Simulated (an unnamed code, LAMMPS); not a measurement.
# Gaps and forces of glassy CaAl2SiO6 (130 atoms) up the ladder of functionals, part 3 of 3

Wanted: a ladder of functionals for glassy CaAl2SiO6 (130 atoms) at one geometry.

unnamed code; Kohn-Sham DFT, PBE, PAW (set soft_2), plane waves.

The cell: 26 Al, 13 Ca, 78 O and 13 Si. The quench rate of 20 K/ps is orders of magnitude faster than experiment. The network of bonds at the start is that of the classical potential that made the cell. Only the Γ point is sampled, in a cell whose shortest periodic width is 12 Å.

So far. Step 6 (Functional LDA): Forces differ from the reference by 135 meV/Å r.m.s., 12 % of their size; the pressure by -8.0 GPa and the gap by -0.17 eV. Step 7 (Functional PBE0): Forces differ from the reference by 154 meV/Å r.m.s., 14 % of their size; the pressure by -4.6 GPa and the gap by +2.3 eV. It took 48 s and 17 cycles; the reference's time can't be set against it, since the two runs asked for unlike analyses.

### Step 8. Functional PBEsol

PBEsol restores the gradient expansion of exchange for slowly varying densities and usually gives shorter bonds in solids than PBE.

This step: Kohn-Sham DFT, PBEsol, PAW (set soft_2), plane waves (unnamed code).

Contents of input.yaml:

```yaml
crystal:
  lattice:
    - [11.7561, 0.0, 0.0]
    - [0.0, 11.7561, 0.0]
    - [0.0, 0.0, 11.7561]
  atoms:
    [... the 130 atom lines of step 3 ...]
kpoints:
  mp_grid: { grid: [1, 1, 1] }
hamiltonian:
  xc: pbesol
scf:
  occupations: { method: fixed }
output:
  forces: true
  stress: true
  populations: true
  dos:
    method: { smearing: { sigma: 0.08 } }
    de: 0.1
    projected: { site_lists: { Al: [Al], Ca: [Ca], O: [O], Si: [Si] } }
  eigenvalues: true
```

Started as:

```console
$ dft run input.yaml --threads 5 --pin off --max-ram 76800MiB --backend cuda --events-out ev --progress --plain --runs-dir out
```

Numbers of over 12 decimals in the logs are rounded to 6 here.

The program printed:

```text
[...]
GPU FFT provider: cuFFT
GPU libraries: cuBLAS 13.8.2, cuFFT 12.4.0, cuSOLVER 12.3.4
Crystal: 130 atoms, lattice volume = 1624.762 Å³
Basis set: ecut = 420 eV, 31559 PW (Γ), exchange–correlation on 160×160×160 points (8 copies of the dense FFT grid, shifted against one another)
Bands: 494, of which v1, the nominal top of the filled ones, is band 364 counted from 1 (363 counted from 0)
Symmetry: 1 space group operations
[...]
k-points: 1
[...]
GPU buffer pool allocated for 512000 grid points (all kernels)
[...]
SCF iter   1: F=—  HF=-88955.460935 eV  |F-HF|=—  |Δ(HF+E_count)|=         —  Δρ=1.24e-2  dr2=2.04e0  ethr=1.77e-3  ⟨swp⟩=6.0  Hψ=1758  notcnv=0  defer=128
[...]
SCF iter   9: F=—  HF=-88954.921531 eV  |F-HF|=—  |Δ(HF+E_count)|=   1.77e-6  Δρ=5.09e-6  dr2=4.52e-7  ethr=3.82e-10  ⟨swp⟩=2.0  Hψ=608  notcnv=0  defer=128
SCF iter  10: F=-88954.921531 eV  HF=-88954.921531 eV  |F-HF|=1.11e-7  |Δ(HF+E_count)|=   4.39e-7  Δρ=1.90e-6  dr2=8.22e-8  ethr=1.37e-11  ⟨swp⟩=19.0  Hψ=3717  notcnv=0
SCF 1 converged in 10 iterations: F = -88954.921531 eV  dr2 = 8.22e-8
[...]
SCF converged after 10 iterations
Free energy (F): -88954.921531 eV
[...]
Internal energy: -88954.921531 eV  (E = F + TS)
E sigma→0 (E₀):  -88954.921531 eV
Fermi energy:    5.237412 eV
[...]
Σ components = -88954.921531   (vs F -88954.921531, Δ=0.00e0)
--- Forces (eV/Å), atoms counted from 1 ---
  atom   1  Al     1.37077723    -0.71604434    -1.13135248
  atom   2  Al    -0.75498012     0.34417600     0.62298445
  atom   3  Al    -1.23528096     0.44005471    -0.17339224
  atom   4  Al    -0.26182400     2.91511069     0.42491102
[...]
atom 130  Si     0.51149602    -2.62256927     0.22426349
  max |Σ_I F_I| component: 4.01e-4 eV/Å
--- Stress (GPa, compression-positive) ---
        1.203919      -0.588157      -0.682152
       -0.588160       4.219048       1.200431
       -0.682160       1.200432       4.989252
  P = ⅓ Tr σ = 3.4707 GPa (34.707 kbar)
--- Band table (eV) ---
[...]
--- Löwdin populations: 130 sites ---
  site symbol       q [e]
     0     Al      1.7557
     1     Al      1.7070
     2     Al      1.7596
[...]
129     Si      2.3829
  spilling = 0.012148 (of n_electrons = 728.000000)
```

Run time: 6.7 s. Hardware: 1 × NVIDIA H100 80GB HBM3 with 5 threads of AMD EPYC 7R13 (Zen 3), shared host; peak memory 1.2 GiB.

That memory is the host's; the program planned up to 4.9 GiB on the GPU.

Forces differ from the reference by 42 meV/Å r.m.s., 3.9 % of their size; the pressure by -3.4 GPa and the gap by -0.081 eV. It took 6.7 s and 10 cycles; the reference's time can't be set against it, since the two runs asked for unlike analyses.

### Step 9. Functional B3LYP

B3LYP mixes in a fifth of exact exchange at all ranges, with LYP correlation.

This step: Kohn-Sham DFT, B3LYP, PAW (set soft_2), plane waves (unnamed code).

Changes to input.yaml since step 8:

```diff
@@ -10,3 +10,3 @@
 hamiltonian:
-  xc: pbesol
+  xc: b3lyp
 scf:
```

The program printed:

```text
[...]
GPU FFT provider: cuFFT
GPU libraries: cuBLAS 13.8.2, cuFFT 12.4.0, cuSOLVER 12.3.4
Crystal: 130 atoms, lattice volume = 1624.762 Å³
Basis set: ecut = 420 eV, 31559 PW (Γ), exchange–correlation on 160×160×160 points (8 copies of the dense FFT grid, shifted against one another)
Bands: 494, of which v1, the nominal top of the filled ones, is band 364 counted from 1 (363 counted from 0)
Symmetry: 1 space group operations
[...]
k-points: 1
[...]
GPU buffer pool allocated for 512000 grid points (all kernels)
[...]
SCF iter   1: F=—  HF=-90645.329878 eV  |F-HF|=—  |Δ(HF+E_count)|=         —  Δρ=1.52e-2  dr2=2.46e0  ethr=1.77e-3  ⟨swp⟩=10.0  Hψ=3731  notcnv=0  reapply=1
[...]
SCF iter   4: F=—  HF=-90644.623638 eV  |F-HF|=—  |Δ(HF+E_count)|=   2.04e-3  Δρ=7.28e-4  dr2=4.65e-3  ethr=1.88e-6  ⟨swp⟩=4.0  Hψ=1317  notcnv=0
SCF iter   5: F=-90644.624340 eV  HF=-90644.624436 eV  |F-HF|=9.56e-5  |Δ(HF+E_count)|=   7.97e-4  Δρ=2.01e-4  dr2=4.38e-4  ethr=6.39e-7  ⟨swp⟩=4.0  Hψ=1297  notcnv=0
SCF 1 stopped early in 5 iterations: F = -90644.624340 eV  dr2 = 4.38e-4
[...]
GPU FFT provider: cuFFT
GPU libraries: cuBLAS 13.8.2, cuFFT 12.4.0, cuSOLVER 12.3.4
[...]
GPU buffer pool allocated for 512000 grid points (all kernels)
[...]
Frozen-core exchange: fock
SCF iter   1: F=—  HF=-90706.771050 eV  |F-HF|=—  |Δ(HF+E_count)|=         —  Δρ=5.71e-3  dr2=6.39e-1  ethr=6.02e-7  ⟨swp⟩=11.0  Hψ=3547  notcnv=0  reapply=1
[...]
SCF iter   6: F=—  HF=-90706.703453 eV  |F-HF|=—  |Δ(HF+E_count)|=   1.69e-3  Δρ=1.10e-4  dr2=1.61e-4  ethr=2.74e-8  ⟨swp⟩=5.0  Hψ=1890  notcnv=0
SCF iter   7: F=-90706.703406 eV  HF=-90706.703409 eV  |F-HF|=3.26e-6  |Δ(HF+E_count)|=   4.41e-5  Δρ=1.92e-5  dr2=8.44e-6  ethr=2.15e-8  ⟨swp⟩=3.0  Hψ=1296  notcnv=0
SCF 2 stopped early in 7 iterations: F = -90706.703406 eV  dr2 = 8.44e-6
[...]
hybrid outer 1: dexx = +1.872e-1 eV, tail = 1.43e-4 eV
GPU FFT provider: cuFFT
GPU libraries: cuBLAS 13.8.2, cuFFT 12.4.0, cuSOLVER 12.3.4
GPU buffer pool allocated for 512000 grid points (all kernels)
[...]
Frozen-core exchange: fock
SCF iter   1: F=—  HF=-90706.701936 eV  |F-HF|=—  |Δ(HF+E_count)|=         —  Δρ=3.67e-5  dr2=1.56e-5  ethr=9.79e-8  ⟨swp⟩=7.0  Hψ=1431  notcnv=0
[...]
SCF iter   5: F=—  HF=-90706.701933 eV  |F-HF|=—  |Δ(HF+E_count)|=   4.40e-8  Δρ=1.47e-6  dr2=2.92e-8  ethr=5.28e-12 (applied; sched 2.34e-12)  ⟨swp⟩=14.0  Hψ=1496  notcnv=0
SCF iter   6: F=-90706.701933 eV  HF=-90706.701933 eV  |F-HF|=6.98e-10  |Δ(HF+E_count)|=   7.41e-9  Δρ=2.60e-7  dr2=8.70e-10  ethr=9.42e-12 (applied; sched 2.34e-12)  ⟨swp⟩=3.0  Hψ=1117  notcnv=0
SCF 3 converged in 6 iterations: F = -90706.701933 eV  dr2 = 8.70e-10
[...]
Free energy (F): -90706.701933 eV
Frozen-core exchange: fock
[...]
Internal energy: -90706.701933 eV  (E = F + TS)
E sigma→0 (E₀):  -90706.701933 eV
Fermi energy:    4.178750 eV
[...]
Σ components = -90706.701933   (vs F -90706.701933, Δ=0.00e0)
--- Forces (eV/Å), atoms counted from 1 ---
  atom   1  Al     1.38677672    -0.63847737    -1.15919919
  atom   2  Al    -0.86427613     0.36824830     0.64068054
  atom   3  Al    -1.45695973     0.48972031    -0.08442675
  atom   4  Al    -0.31612590     2.95041556     0.37855073
[...]
atom 130  Si     0.39514081    -2.61079083     0.13897316
  max |Σ_I F_I| component: 1.36e-4 eV/Å
--- Stress (GPa, compression-positive) ---
        2.083934      -0.696477      -0.781130
       -0.696469       4.894610       1.299925
       -0.781113       1.299923       6.025018
  P = ⅓ Tr σ = 4.3345 GPa (43.345 kbar)
--- Band table (eV) ---
[...]
--- Löwdin populations: 130 sites ---
  site symbol       q [e]
     0     Al      1.6666
     1     Al      1.6135
     2     Al      1.6690
[...]
129     Si      2.2841
  spilling = 0.011362 (of n_electrons = 728.000000)
```

Wall time 63 s (1 × NVIDIA H100 80GB HBM3 with 5 threads); peak memory 5.1 GiB.

That memory is the host's; the program planned up to 5.6 GiB on the GPU.

Forces differ from the reference by 154 meV/Å r.m.s., 14 % of their size; the pressure by -2.6 GPa and the gap by +1.9 eV. It took 63 s and 18 cycles; the reference's time can't be set against it, since the two runs asked for unlike analyses.

### Step 10. Cost against change

Each row is set against the plane-wave reference (Kohn-Sham DFT, PBE, PAW (set soft_2), plane waves; r.m.s. force component 1.08 eV/Å). Times are for 1 × NVIDIA H100 80GB HBM3 with 5 threads of AMD EPYC 7R13 (Zen 3), shared host. The reference's time includes grids, which some other runs skip.

| run | Δ force, r.m.s. (meV/Å) | share of r.m.s. force (%) | Δ pressure (GPa) | Δ gap (eV) | cycles | time | host memory (GiB) | planned on the GPU (GiB) |
| --- | --- | --- | --- | --- | --- | --- | --- | --- |
| reference | - | - | - | - | 9 | 4.3 s | 1.2 | 4.9 |
| functional HSE06 | 152 | 14.1 | -4.54 | 1.58 | 16 | 68 s | 5.1 | 5.6 |
| functional r2SCAN (500 eV) | 124 | 11.5 | -4.54 | 0.544 | 10 | 5.7 s | 1.5 | 5.8 |
| functional LDA | 135 | 12.5 | -8.04 | -0.168 | 11 | 5.9 s | 1.2 | 4.9 |
| functional PBE0 | 154 | 14.3 | -4.64 | 2.34 | 17 | 48 s | 5.1 | 5.6 |
| functional PBEsol | 42.2 | 3.91 | -3.42 | -0.0806 | 10 | 6.7 s | 1.2 | 4.9 |
| functional B3LYP | 154 | 14.3 | -2.56 | 1.94 | 18 | 63 s | 5.1 | 5.6 |

### Step 11. What the reference run shows

With the settings judged, the reference run is read for its physics.

Length of the force by element:

| element | coordination | atoms | mean length of the force (eV/Å) | spread | least | most |
| --- | --- | --- | --- | --- | --- | --- |
| Al | all | 26 | 1.81 | 0.689 | 0.636 | 3.27 |
| Ca | all | 13 | 0.643 | 0.349 | 0.0912 | 1.48 |
| O | all | 78 | 1.68 | 0.84 | 0.271 | 4.25 |
| Si | all | 13 | 2.28 | 0.716 | 1.48 | 4.11 |

Löwdin charges by element (they lack the spilled electrons, 0.066 e an atom on average):

| element | coordination | atoms | mean charge (e) | spread | least | most |
| --- | --- | --- | --- | --- | --- | --- |
| Al | all | 26 | 1.29 | 0.0503 | 1.16 | 1.41 |
| Ca | all | 13 | 1.80 | 0.0235 | 1.75 | 1.83 |
| O | all | 78 | -0.901 | 0.0689 | -1.12 | -0.784 |
| Si | all | 13 | 1.70 | 0.0388 | 1.62 | 1.76 |

States in the cell by windows of 1 eV, zero at the Fermi level; the larger projections on atomic orbitals stand beside the total:

| from (eV) | to (eV) | total | O p | Al p | O s |
| --- | --- | --- | --- | --- | --- |
| -18 | -17 | 53.4 | 0.4 | 4.8 | 41.5 |
| -17 | -16 | 28.8 | 0.2 | 2.8 | 23.2 |
| -16 | -15 | 6.2 | 0.1 | 0.5 | 5.0 |
| -15 | -11 | 0.0 | 0.0 | 0.0 | 0.0 |
| -11 | -10 | 1.0 | 0.7 | 0.0 | 0.1 |
| -10 | -9 | 5.0 | 3.4 | 0.0 | 0.3 |
| -9 | -8 | 4.1 | 2.9 | 0.1 | 0.2 |
| -8 | -7 | 18.7 | 13.6 | 0.7 | 0.8 |
| -7 | -6 | 31.2 | 23.8 | 1.3 | 0.7 |
| -6 | -5 | 41.9 | 32.9 | 2.8 | 1.1 |
| -5 | -4 | 68.2 | 56.0 | 5.1 | 1.8 |
| -4 | -3 | 79.2 | 69.5 | 3.9 | 1.5 |
| -3 | -2 | 89.8 | 82.8 | 2.2 | 0.9 |
| -2 | -1 | 90.9 | 86.0 | 1.4 | 0.5 |
| -1 | 0 | 37.4 | 35.7 | 0.5 | 0.2 |
| 0 | 1 | 0.6 | 0.6 | 0.0 | 0.0 |
| 1 | 3 | 0.0 | 0.0 | 0.0 | 0.0 |
| 3 | 4 | 2.0 | 0.0 | 0.1 | 0.5 |
| 4 | 5 | 21.9 | 1.3 | 1.7 | 1.1 |

The curve was stored every 0.100 eV, coarse against its broadening of 0.08 eV, so these counts are rough.

With fixed occupations the program's Fermi level is the highest filled level; weight inside the gap is the broadening of levels at its edges.

Between -26 and -18 eV lie 146 more states.

The levels nearest the highest filled one (over half full), pooled over k-points and spins:

| level less the highest filled one (eV) | occupation |
| --- | --- |
| -0.422 | 2 |
| -0.352 | 2 |
| -0.264 | 2 |
| -0.170 | 2 |
| -0.0687 | 2 |
| 0 | 2 |
| 3.39 | 0 |
| 4.32 | 0 |
| 4.45 | 0 |
| 4.61 | 0 |
| 4.70 | 0 |
| 4.74 | 0 |

Electrostatic potential energy in the bc plane at fractional x = 0.194, with atoms of Al and Ca and O and Si within 0.2 Å of it. With pseudopotentials it is smooth inside the atoms' cores, unlike the true potential.

Ten even steps from '0' (-38 eV) to '9' (11 eV), each cell a mean:
```
999998777788998755555686556778999
999972137889998887710045676689999
998761028999998877631255666689999
973113589999998656556887667899999
850001799999998567757999984259999
862004799999998656668999983038999
987642489999999877789999998689999
999820059999999999999999999999999
889952479999999999999999999999888
468999887788999999999999999998753
037898742147899889999999999997400
037888610005897568889999999997400
368998620026898765678999999998742
889999875568898755568999999999888
999999988889998765676798777899999
999999999999999888720156555689999
998778999999989999820156565689999
987666899998778899986787556789999
987667887887667899999998888899999
998778974588778999999999999999999
999999998899999998999999999999888
999999999999999876689999999999888
999999999999998666668999999857899
999999988889998667657998888635899
```
Columns run along b (11.8 Å; values clipped at the 3rd and 97th percentile), rows up along c (11.8 Å). Atoms in or near the plane, at fractional coordinates: Al at (0.76, 0.92), Al at (0.53, 0.80), Al at (0.52, 0.03), Ca at (0.27, 0.50), Ca at (0.98, 0.53), O at (0.62, 0.92), O at (0.17, 0.68), O at (0.62, 0.32), O at (0.18, 0.90), Si at (0.11, 0.80).

Valence density in the bc plane at fractional x = 0.194, with atoms of Al and Ca and O and Si within 0.2 Å of it. It is the smooth field of the valence electrons, not physical close to the nuclei.

Ten steps, logarithmic in the rise over the least value, from '0' (0.0 e/Å³) to '9' (6.6 e/Å³), each cell a mean:
```
000135553211223322467653224555310
001358985322344333589974112332100
112468985212345433589864212221100
233356653111234322355532234542111
333224321000112211122211357874212
233345431000001222221101358985311
123578752100001222221100246654211
013589973100000111111000012221100
112478853100000111000000000000111
642234433321112221100000000001356
863112367763234553210000000002689
973111589985335664210000000113689
642111479974234554211000011222467
211111235542112322222211112322112
001111111110111222456542222321100
122221100001122223589964212221000
234432111111233223589974212211001
245432233322344322356643222211001
234322456543333322222211122210001
222222467753222222211110011110011
111111356542112333222110001111111
110000122221122333222110012343321
000000011111223221122110124676421
000011221111222211233221134687521
```
Columns run along b (11.8 Å), rows up along c (11.8 Å). Atoms in or near the plane, at fractional coordinates: Al at (0.76, 0.92), Al at (0.53, 0.80), Al at (0.52, 0.03), Ca at (0.27, 0.50), Ca at (0.98, 0.53), O at (0.62, 0.92), O at (0.17, 0.68), O at (0.62, 0.32), O at (0.18, 0.90), Si at (0.11, 0.80).

Mean Löwdin charges: Al +1.29, Ca +1.80, O -0.90, Si +1.70 e (they miss 1.2 % of the electrons, so they add up to more than the cell's charge).

### Step 12. Structure statistics

Bonds and neighbours are counted at the geometry of the runs.

Density 2.90 g/cm³, 12.50 Å³ an atom.

Pair distribution functions g(r), in bins of 0.2 Å:

| r (Å) | total | O-O | O-Al | O-Ca | O-Si | Al-Al | Al-Ca |
| --- | --- | --- | --- | --- | --- | --- | --- |
| 1.50 | 0.65 | 0.00 | 0.00 | 0.00 | 5.45 | 0.00 | 0.00 |
| 1.70 | 2.79 | 0.00 | 7.98 | 0.00 | 7.35 | 0.00 | 0.00 |
| 1.90 | 0.62 | 0.00 | 2.57 | 0.00 | 0.00 | 0.00 | 0.00 |
| 2.10 | 0.09 | 0.00 | 0.38 | 0.00 | 0.00 | 0.00 | 0.00 |
| 2.30 | 0.37 | 0.00 | 0.19 | 2.69 | 0.00 | 0.00 | 0.00 |
| 2.50 | 0.86 | 1.34 | 0.10 | 2.91 | 0.00 | 0.00 | 0.00 |
| 2.70 | 1.55 | 3.44 | 0.26 | 1.48 | 0.17 | 1.32 | 0.00 |
| 2.90 | 1.19 | 2.20 | 0.49 | 1.00 | 0.00 | 2.87 | 0.22 |
| 3.10 | 1.16 | 1.20 | 0.43 | 0.59 | 0.51 | 3.81 | 2.38 |
| 3.30 | 0.96 | 0.76 | 0.70 | 0.63 | 0.86 | 1.05 | 2.46 |
| 3.50 | 1.00 | 0.68 | 1.17 | 0.83 | 0.97 | 0.63 | 2.96 |
| 3.70 | 0.90 | 0.48 | 1.12 | 0.71 | 1.39 | 0.68 | 1.69 |
| 3.90 | 0.99 | 0.55 | 1.44 | 0.88 | 1.63 | 0.26 | 1.52 |
| 4.10 | 1.01 | 0.58 | 1.59 | 0.99 | 1.85 | 0.57 | 0.56 |
| 4.30 | 1.07 | 0.77 | 1.60 | 0.69 | 1.58 | 0.92 | 0.42 |
| 4.50 | 0.98 | 0.89 | 1.19 | 1.23 | 0.95 | 0.85 | 0.75 |
| 4.70 | 1.03 | 1.21 | 0.85 | 1.56 | 0.55 | 0.88 | 0.61 |
| 4.90 | 1.01 | 1.47 | 0.58 | 1.44 | 0.53 | 0.64 | 0.48 |
| 5.10 | 0.99 | 1.44 | 0.62 | 1.18 | 0.66 | 0.65 | 0.59 |
| 5.30 | 1.01 | 1.29 | 0.66 | 0.84 | 0.98 | 1.09 | 1.09 |
| 5.50 | 0.96 | 1.05 | 0.88 | 0.70 | 0.99 | 1.13 | 0.88 |
| 5.70 | 0.96 | 0.81 | 0.90 | 0.96 | 1.08 | 1.35 | 1.41 |

Local excerpt of 13 atoms (numbers count through the whole input) about O92, which bears the longest force; x, y, z are measured from there.

| atom | x | y | z | distance (Å) | Löwdin charge (e) | Fx | Fy | Fz (eV/Å) |
| --- | --- | --- | --- | --- | --- | --- | --- | --- |
| O92 | 0.00 | 0.00 | 0.00 | 0.00 | -0.97 | 1.38 | 1.54 | -3.72 |
| Si122 | -0.41 | -0.39 | 1.41 | 1.52 | 1.70 | -1.14 | -0.51 | 0.81 |
| Ca30 | 1.26 | -1.11 | -1.52 | 2.27 | 1.80 | -0.07 | 0.06 | -0.01 |
| O52 | 0.39 | 0.62 | 2.36 | 2.47 | -0.88 | 1.23 | 1.91 | 1.24 |
| O98 | -0.01 | -1.86 | 1.66 | 2.50 | -0.84 | -0.01 | -1.97 | 0.90 |
| O80 | -0.71 | 1.25 | -2.22 | 2.64 | -0.84 | -0.54 | -0.54 | -0.73 |
| O107 | -2.10 | -0.49 | 1.59 | 2.68 | -0.80 | 0.66 | -0.30 | 0.55 |
| Si119 | -2.00 | 0.36 | -1.90 | 2.78 | 1.70 | -1.12 | 1.56 | 1.45 |
| Ca29 | 2.11 | 1.64 | 1.06 | 2.87 | 1.82 | -0.25 | -0.91 | -0.28 |
| O42 | -1.98 | -1.24 | -1.72 | 2.90 | -0.88 | -0.10 | -0.56 | -1.43 |
| O58 | 2.16 | 1.52 | -1.29 | 2.94 | -0.95 | -0.55 | 0.19 | 0.97 |
| O113 | -2.76 | 0.98 | -0.58 | 2.99 | -0.83 | -0.63 | 0.69 | 0.06 |
| Al1 | 0.75 | 2.10 | -2.15 | 3.10 | 1.27 | 1.37 | -0.69 | -1.11 |

### Step 13. What came out

| Property | Result |
| --- | --- |
| free energy per atom | -694.5451 eV/atom |
| pressure | 6.895 GPa |
| r.m.s. force component | 1.079 eV/Å |
| gap (highest filled to lowest empty level) | 3.391 eV |
| wall time of the 7 DFT runs | 3.4 min |

What this shows: In order of size, the gap is 3.22 eV (LDA), 3.31 eV (PBEsol), 3.39 eV (PBE), 3.93 eV (r2SCAN), 4.97 eV (HSE06), 5.33 eV (B3LYP) and 5.73 eV (PBE0). Among the changes of functional, dispersion, potentials or spin set against this reference, functional B3LYP moves the forces most, by 154 meV/Å r.m.s. (14 %). The gap changes by +1.58 eV with HSE06.

Between filled and empty levels lie 3.39 eV (at Γ alone); a semilocal functional tends to put such gaps too low. In a disordered cell it changes from sample to sample, and tail or defect levels can set it.

Caveats: The force components of 1.1 eV/Å r.m.s. come partly from thermal motion and partly from the difference between the classical potential and DFT. The stress is far from hydrostatic: its diagonal is 4.6, 7.6, 8.4 GPa, compression counted positive. The pressure of 6.9 GPa is that of one thermal frame, in which the classical model's bond lengths enter as well as the volume, without the kinetic term.

Against the measurements quoted at the start:

| quantity | measured | this cell | difference | method of the measurement |
| --- | --- | --- | --- | --- |
| nearest Si–O distance | 1.6 Å | 1.61 Å | +0.6 % | high-energy XRD, Gaussian fit to PDF |
| nearest Al–O distance | 1.75 Å | 1.74 Å | -0.6 % | high-energy XRD, Gaussian fit to PDF |
| nearest Ca–O distance | 2.34 Å | 2.41 Å | +3.0 % | high-energy XRD, Gaussian fit to PDF |

The cell differs from the measured distances by up to 3.0 %. Distances of this cell are positions of the first main peak of g(r), or bond means where the peak is narrow; means over all bonds within a cutoff lie farther out for broad shells. The network comes from the model that made the cell; DFT did not move the atoms, so distances and counts test that model. Our coordination numbers hang on a cutoff, and experiments count neighbours in their own ways.

[Logs are printed without paths, hosts, clocks, repeated set-up lines and the standing remarks that a program may print on its own settings, such as how far it seeks lower states.]

[Hosts, paths, dates, database ids (printed as entryN), source tags and the programs' standing remarks are cut or masked in the printed files.]
